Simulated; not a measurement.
# Relaxing random alloy of the zinc-blende GaP-InP line, x = 0.25 (64 atoms), part 2 of 3

Wanted: the relaxed structure of random alloy of the zinc-blende GaP-InP line, x = 0.25 (64 atoms) and its electronic structure.

Kohn-Sham DFT, PBE, PAW (set soft_2), plane waves.

The cell: 24 Ga, 32 P and 8 In. The host structure and its lattice constant were typed by rule, without a check against the phase diagram. Only the Γ point is sampled in the main run, in a cell whose shortest periodic width is 11 Å.

So far. Step 3 (Cell and atoms relaxed): The relaxation changed the energy by -44.9 meV/atom, and atoms moved by 0.11 Å r.m.s., 0.19 Å at most.

## 5. Single point at the relaxed geometry

The electronic structure is read at the final geometry, in a run of its own.

input.yaml reads:

```yaml
crystal:
  lattice:
    - [11.24756, -0.00044, -0.00137]
    - [-0.00044, 11.2564, -0.00066]
    - [-0.00137, -0.00066, 11.25059]
  atoms:
    - { symbol: Ga, position: [0.00064, 0.00418, 0.99975] }
    - { symbol: P, position: [0.12678, 0.12532, 0.12329] }
    - { symbol: Ga, position: [0.00276, 0.24788, 0.24541] }
    - { symbol: P, position: [0.1327, 0.36716, 0.36695] }
    [... 54 atom lines left out ...]
    - { symbol: In, position: [0.5015, 0.75219, 0.75425] }
    - { symbol: P, position: [0.63054, 0.88505, 0.88251] }
    - { symbol: Ga, position: [0.74969, 0.49535, 0.75502] }
    - { symbol: P, position: [0.86766, 0.61697, 0.88537] }
    - { symbol: Ga, position: [0.74534, 0.7549, 0.50086] }
    - { symbol: P, position: [0.86188, 0.87778, 0.62708] }
kpoints:
  mp_grid: { grid: [1, 1, 1] }
hamiltonian:
  xc: pbe
scf:
  occupations: { method: fermi_dirac, width: 0.025 }
output:
  forces: true
  stress: true
  populations: true
  dos:
    method: { smearing: { sigma: 0.08 } }
    de: 0.05
    projected: { site_lists: { Ga: [Ga], In: [In], P: [P] } }
  eigenvalues: true
  write_density: true
  write_potential: true
  volumetric_format: npy
```

Run with:

```
> dft run input.yaml --threads 4 --pin off --max-ram 8192MiB --backend cpu --events-out ev --progress --plain --runs-dir out
```

Numbers of over 12 decimals in the logs are rounded to 6 here.

Output:

```text
[...]
Crystal: 64 atoms, lattice volume = 1424.404 Å³
Basis set: ecut = 420 eV, 27825 PW (Γ), exchange–correlation on 160×160×160 points (8 copies of the dense FFT grid, shifted against one another)
Bands: 352, of which v1, the nominal top of the filled ones, is band 288 counted from 1 (287 counted from 0)
Symmetry: 1 space group operations
[...]
k-points: 1
[...]
SCF iter   1: F=—  HF=-159775.888814 eV  |F-HF|=—  |Δ(HF+E_count)|=         —  Δρ=1.60e-3  dr2=3.08e-2  ethr=1.77e-3  ⟨swp⟩=8.0  Hψ=1468  notcnv=0  defer=11
[...]
SCF iter   8: F=-159775.810317 eV  HF=-159775.810317 eV  |F-HF|=8.63e-8  |Δ(HF+E_count)|=   2.99e-7  Δρ=2.12e-6  dr2=5.59e-8  ethr=1.74e-11  ⟨swp⟩=24.0  Hψ=3904  notcnv=0
SCF 1 converged in 8 iterations: F = -159775.810317 eV  dr2 = 5.59e-8
[...]
SCF converged after 8 iterations
Free energy (F): -159775.810317 eV
[...]
Internal energy: -159775.810317 eV  (E = F + TS)
E sigma→0 (E₀):  -159775.810317 eV
Fermi energy:    7.231538 eV
[...]
--- Forces (eV/Å), atoms counted from 1 ---
  atom   1  Ga    -0.00428666    -0.00360537     0.00093347
  atom   2  P      0.00442217     0.00175881     0.00047584
  atom   3  Ga    -0.00253523     0.00048723     0.00226389
  atom   4  P      0.00240842    -0.00345224    -0.00056022
  atom   5  Ga    -0.00636322    -0.00705344     0.00305685
  atom   6  P      0.00432582     0.00154092    -0.00115182
  atom   7  Ga    -0.00371282     0.00086651    -0.00169941
  atom   8  P      0.00223550    -0.00497582    -0.00081826
  atom   9  In    -0.00105806    -0.00359195    -0.00009731
  atom  10  P      0.00255463    -0.00114825    -0.00134624
  atom  11  Ga    -0.00073599     0.00247856    -0.00173855
  atom  12  P      0.00296829     0.00008824    -0.00029370
  atom  13  Ga     0.00027909    -0.00424056    -0.00273054
  atom  14  P      0.00114834     0.00135288     0.00192438
[...]
atom  63  Ga    -0.00104200    -0.00361141     0.00377051
  atom  64  P     -0.00015015     0.00361866     0.00099990
  max |Σ_I F_I| component: 2.58e-6 eV/Å
--- Stress (GPa, compression-positive) ---
        0.001038       0.003127      -0.005789
        0.003127       0.001000      -0.006560
       -0.005789      -0.006560      -0.001406
  P = ⅓ Tr σ = 0.0002 GPa (0.002 kbar)
--- Band table (eV) ---
[...]
--- Löwdin populations: 64 sites ---
  site symbol       q [e]
     0     Ga     12.9189
     1      P      5.0305
     2     Ga     12.9216
[...]
63      P      5.1528
  spilling = 0.002549 (of n_electrons = 576.000000)
```

Run time: 31 s. Hardware: 4 threads of Arm Neoverse V1, shared host; peak memory 1.8 GiB; 1.9 min of CPU time.

Numbers from this run:

* free energy: -159775.8103 eV
* free energy per atom: -2496.4970 eV/atom
* SCF cycles: 8
* pressure: 0.0002108 GPa
* r.m.s. force component: 0.00277 eV/Å
* longest force: 0.00998 eV/Å
* Fermi energy: 7.232 eV
* gap (highest filled to lowest empty level): 1.077 eV
* spilling of the projection: 0.002549

Löwdin charges by element (they lack the spilled electrons, 0.023 e an atom on average):

| element | coordination | atoms | mean charge (e) | spread | least | most |
| --- | --- | --- | --- | --- | --- | --- |
| Ga | all | 24 | 0.0806 | 0.0058 | 0.0704 | 0.0919 |
| In | all | 8 | 0.32 | 0.0038 | 0.314 | 0.326 |
| P | all | 32 | -0.0945 | 0.0577 | -0.218 | -0.029 |

Charge against the make-up of the first shell:

| In neighbours of P | atoms | mean charge (e) |
| --- | --- | --- |
| 0 | 11 | -0.032 |
| 1 | 13 | -0.095 |
| 2 | 5 | -0.155 |
| 3 | 3 | -0.217 |

Density of states as counts of states in windows of 1 eV (from the Fermi level), total and the larger projections:

| from (eV) | to (eV) | total | P p | Ga p | Ga s | P s | Ga d | In d |
| --- | --- | --- | --- | --- | --- | --- | --- | --- |
| -16 | -15 | 214.1 | 0.8 | 0.2 | 0.0 | 1.3 | 210.6 | 1.1 |
| -15 | -14 | 105.9 | 0.5 | 0.1 | 0.0 | 0.5 | 27.2 | 77.4 |
| -14 | -13 | 0.0 | 0.0 | 0.0 | 0.0 | 0.0 | 0.0 | 0.0 |
| -13 | -12 | 2.0 | 0.0 | 0.0 | 0.8 | 1.1 | 0.0 | 0.0 |
| -12 | -11 | 13.3 | 0.6 | 2.4 | 2.7 | 6.2 | 0.2 | 0.1 |
| -11 | -10 | 31.8 | 1.1 | 5.7 | 4.0 | 16.9 | 0.6 | 0.4 |
| -10 | -9 | 16.9 | 0.0 | 3.8 | 0.0 | 11.1 | 0.4 | 0.3 |
| -9 | -8 | 0.0 | 0.0 | 0.0 | 0.0 | 0.0 | 0.0 | 0.0 |
| -8 | -7 | 7.6 | 3.4 | 0.1 | 3.9 | 0.0 | 0.0 | 0.0 |
| -7 | -6 | 18.7 | 8.3 | 1.4 | 6.2 | 0.4 | 0.0 | 0.0 |
| -6 | -5 | 23.7 | 10.2 | 2.0 | 5.1 | 2.8 | 0.1 | 0.1 |
| -5 | -4 | 12.3 | 5.8 | 0.8 | 2.3 | 2.2 | 0.1 | 0.0 |
| -4 | -3 | 57.9 | 35.4 | 15.5 | 0.8 | 0.5 | 0.2 | 0.1 |
| -3 | -2 | 23.6 | 16.8 | 5.1 | 0.0 | 0.0 | 0.1 | 0.1 |
| -2 | -1 | 42.2 | 31.9 | 7.0 | 0.0 | 0.0 | 0.2 | 0.1 |
| -1 | 0 | 6.0 | 5.3 | 0.3 | 0.0 | 0.0 | 0.0 | 0.0 |
| 0 | 1 | 9.9 | 0.8 | 1.5 | 3.0 | 3.0 | 0.0 | 0.0 |
| 1 | 2 | 24.1 | 4.9 | 6.5 | 3.9 | 2.3 | 0.0 | 0.0 |
| 2 | 3 | 34.1 | 8.3 | 7.6 | 4.6 | 4.7 | 0.0 | 0.0 |
| 3 | 4 | 28.2 | 9.5 | 7.2 | 2.8 | 0.4 | 0.0 | 0.0 |

The levels nearest the highest filled one (over half full), pooled over k-points and spins:

| level less the highest filled one (eV) | occupation |
| --- | --- |
| -0.848 | 2 |
| -0.821 | 2 |
| -0.79 | 2 |
| -0.0127 | 2 |
| -0.0063 | 2 |
| 0 | 2 |
| 1.08 | 0 |
| 1.34 | 0 |
| 1.39 | 0 |
| 1.47 | 0 |
| 1.48 | 0 |
| 1.68 | 0 |

Electrostatic potential energy in the ac plane at fractional y = 0.003, with atoms of Ga and In within 0.2 Å of it. With pseudopotentials it is smooth inside the atoms' cores, unlike the true potential.

Ten even steps from '0' (-16 eV) to '9' (11 eV), each cell a mean:
```
00379999999986100037999999998610
24689999999998532478999999999853
88899999999999888889999999999988
99999876568899999999987667889999
99999730014799999999873001589999
99998500001699999999850000279999
99998620003799999999851000389999
99999864347899999999985324789999
89999998888888999999998888999999
46889999999988876789999999999875
00479999999987310158999999998610
00068999999985000027999999997300
00169999999986100027999999998400
12689999999998532368999999998741
78889999999999888889999999999987
99999887778999999999988777899999
99999741015899999999873002689999
99998610001699999999840000379999
99998610002799999999850000389999
99999852136899999999875224789999
99999988788999999999998888899999
67889999999998766788999999999886
01589999999987300158999999998731
00279999999985000027999999998500
```
Columns run along a (11.2 Å; values clipped at the 3rd and 97th percentile), rows up along c (11.3 Å). Atoms in or near the plane, at fractional coordinates: Ga at (0.00, 0.00), Ga at (0.25, 0.25), In at (0.00, 0.50), Ga at (0.25, 0.76), Ga at (0.50, 0.00), Ga at (0.75, 0.25), Ga at (0.50, 0.50), Ga at (0.75, 0.75).

Valence density in the ac plane at fractional y = 0.003, with atoms of Ga and In within 0.2 Å of it. It is the smooth field of the valence electrons, not physical close to the nuclei.

Values in e/Å³, 13 rows by 16 columns, each cell a mean:
```
 6  0  0  0  0  0  0  3  5  0  0  0  0  0  0  3
 0  0  0  0  0  0  0  0  0  0  0  0  0  0  0  0
 0  0  0  3  7  0  0  0  0  0  0  3  5  0  0  0
 0  0  0  4 10  0  0  0  0  0  0  6 10  0  0  0
 0  0  0  0  0  0  0  0  0  0  0  0  0  0  0  0
 2  0  0  0  0  0  0  1  2  0  0  0  0  0  0  1
 7  1  0  0  0  0  0  7 15  0  0  0  0  0  0  5
 1  0  0  0  0  0  0  0  1  0  0  0  0  0  0  1
 0  0  0  0  0  0  0  0  0  0  0  0  0  0  0  0
 0  0  0  6 16  1  0  0  0  0  0  9 13  0  0  0
 0  0  0  1  3  0  0  0  0  0  0  1  2  0  0  0
 0  0  0  0  0  0  0  0  0  0  0  0  0  0  0  0
11  0  0  0  0  0  0  6 12  0  0  0  0  0  0  5
```
Columns run along a (11.2 Å), rows up along c (11.3 Å). Atoms in or near the plane, at fractional coordinates: Ga at (0.00, 0.00), Ga at (0.25, 0.25), In at (0.00, 0.50), Ga at (0.25, 0.76), Ga at (0.50, 0.00), Ga at (0.75, 0.25), Ga at (0.50, 0.50), Ga at (0.75, 0.75).

Mean Löwdin charges: Ga +0.08, In +0.32, P -0.09 e. Charges this small depend on the projection, at times even in sign. The charge on P changes by -0.062 e for each In neighbour that takes the place of another kind, on average.

The surroundings of In9, one of the 8 In atoms, nearest first, numbered as they follow in the input and with coordinates relative to it.

| atom | x | y | z | distance (Å) | bonds | Löwdin charge (e) |
| --- | --- | --- | --- | --- | --- | --- |
| In9 | 0.00 | 0.00 | 0.00 | 0.00 | 4 | 0.32 |
| P20 | 1.51 | -1.37 | -1.51 | 2.53 | 4 | -0.22 |
| P38 | -1.46 | 1.42 | -1.51 | 2.54 | 4 | -0.10 |
| P64 | -1.53 | -1.45 | 1.43 | 2.55 | 4 | -0.15 |
| P10 | 1.49 | 1.42 | 1.50 | 2.55 | 4 | -0.09 |
| Ga47 | -2.81 | 2.69 | 0.02 | 3.89 | 4 | 0.08 |
| Ga15 | 2.86 | 2.72 | 0.00 | 3.95 | 4 | 0.09 |
| Ga3 | 0.05 | 2.72 | -2.87 | 3.95 | 4 | 0.08 |
| Ga11 | 0.02 | 2.74 | 2.86 | 3.96 | 4 | 0.07 |
| Ga45 | -2.82 | -0.02 | 2.84 | 4.00 | 4 | 0.08 |
| Ga63 | -2.84 | -2.83 | 0.01 | 4.01 | 4 | 0.08 |
| Ga37 | -2.84 | -0.04 | -2.85 | 4.02 | 4 | 0.09 |
| Ga13 | 2.87 | 0.01 | 2.87 | 4.05 | 4 | 0.08 |
| In19 | 0.02 | -2.86 | -2.89 | 4.07 | 4 | 0.31 |
| Ga5 | 2.89 | -0.02 | -2.87 | 4.07 | 4 | 0.08 |
| In31 | 2.89 | -2.86 | -0.03 | 4.07 | 4 | 0.32 |
| In27 | 0.00 | -2.89 | 2.88 | 4.08 | 4 | 0.32 |

The column of bonds counts only the pairs P-Ga within 2.83 Å, P-In within 2.98 Å; other neighbours, such as metal atoms beside each other in a compound, aren't counted, and periodic images can show an atom twice.

## 6. K-mesh 2×2×2

Large cells are often run on few k-points; this run checks whether the reference had enough.

input.yaml, as its differences from that of step 5:

```diff
@@ -8,3 +8,3 @@
 kpoints:
-  mp_grid: { grid: [1, 1, 1] }
+  mp_grid: { grid: [2, 2, 2] }
 hamiltonian:
@@ -22,4 +22 @@
   eigenvalues: true
-  write_density: true
-  write_potential: true
-  volumetric_format: npy
```

Output:

```text
[...]
Crystal: 64 atoms, lattice volume = 1424.404 Å³
Basis set: ecut = 420 eV, 27825 PW (Γ), exchange–correlation on 160×160×160 points (8 copies of the dense FFT grid, shifted against one another)
Bands: 352, of which v1, the nominal top of the filled ones, is band 288 counted from 1 (287 counted from 0)
Symmetry: 1 space group operations
[...]
k-points: 8
[...]
SCF iter   1: F=—  HF=-159780.346525 eV  |F-HF|=—  |Δ(HF+E_count)|=         —  Δρ=1.39e-3  dr2=5.06e-2  ethr=1.77e-3  ⟨swp⟩=8.0  Hψ=11819  notcnv=0  defer=27
[...]
SCF iter   7: F=—  HF=-159780.277212 eV  |F-HF|=—  |Δ(HF+E_count)|=   7.82e-6  Δρ=6.57e-6  dr2=1.76e-6  ethr=1.39e-9  ⟨swp⟩=3.0  Hψ=5082  notcnv=0  defer=458
SCF iter   8: F=-159780.277213 eV  HF=-159780.277213 eV  |F-HF|=1.09e-8  |Δ(HF+E_count)|=   2.89e-7  Δρ=2.21e-6  dr2=5.55e-8  ethr=1.74e-11  ⟨swp⟩=12.4  Hψ=15573  notcnv=0
SCF 1 converged in 8 iterations: F = -159780.277213 eV  dr2 = 5.55e-8
[...]
SCF converged after 8 iterations
Free energy (F): -159780.277213 eV
[...]
Internal energy: -159780.277213 eV  (E = F + TS)
E sigma→0 (E₀):  -159780.277213 eV
Fermi energy:    7.190318 eV
[...]
Σ components = -159780.277213   (vs F -159780.277213, Δ=0.00e0)
--- Forces (eV/Å), atoms counted from 1 ---
  atom   1  Ga    -0.00673131    -0.00413801     0.00156846
  atom   2  P      0.00671935    -0.00153068     0.00230033
  atom   3  Ga    -0.00254218    -0.00021371     0.01027770
  atom   4  P     -0.01015945     0.00521430     0.00561992
[...]
atom  64  P      0.02697386     0.00793983     0.00085386
  max |Σ_I F_I| component: 1.92e-6 eV/Å
--- Stress (GPa, compression-positive) ---
       -0.243763       0.002474      -0.005780
        0.002474      -0.257895      -0.007659
       -0.005780      -0.007659      -0.257380
  P = ⅓ Tr σ = -0.2530 GPa (-2.530 kbar)
--- Band table (eV; the first three rows and the last of 8) ---
[...]
--- Löwdin populations: 64 sites ---
  site symbol       q [e]
     0     Ga     12.9366
     1      P      5.0119
     2     Ga     12.9395
[...]
63      P      5.1312
  spilling = 0.002651 (of n_electrons = 576.000000)
```

Run time: 5.1 min. Hardware: 4 threads; peak memory 6 GiB.

The program notes that it cut back its work space to fit the memory limit.

Geometry and reference: those of the single point at the relaxed geometry.

Forces differ from those of the single point at the relaxed geometry by 8.7 meV/Å r.m.s.; the energy by -70 meV/atom, the pressure by -0.25 GPa and the gap by +0.013 eV. It took 5.1 min and 8 cycles; the reference's time can't be set against it, since the two runs asked for unlike analyses.

(Continued in part 3 of 3.)

[Logs are printed without paths, hosts, clocks, repeated set-up lines and the standing remarks that a program may print on its own settings, such as how far it seeks lower states.]

[Hosts, paths, dates, database ids (printed as entryN), source tags and the programs' standing remarks are cut or masked in the printed files.]
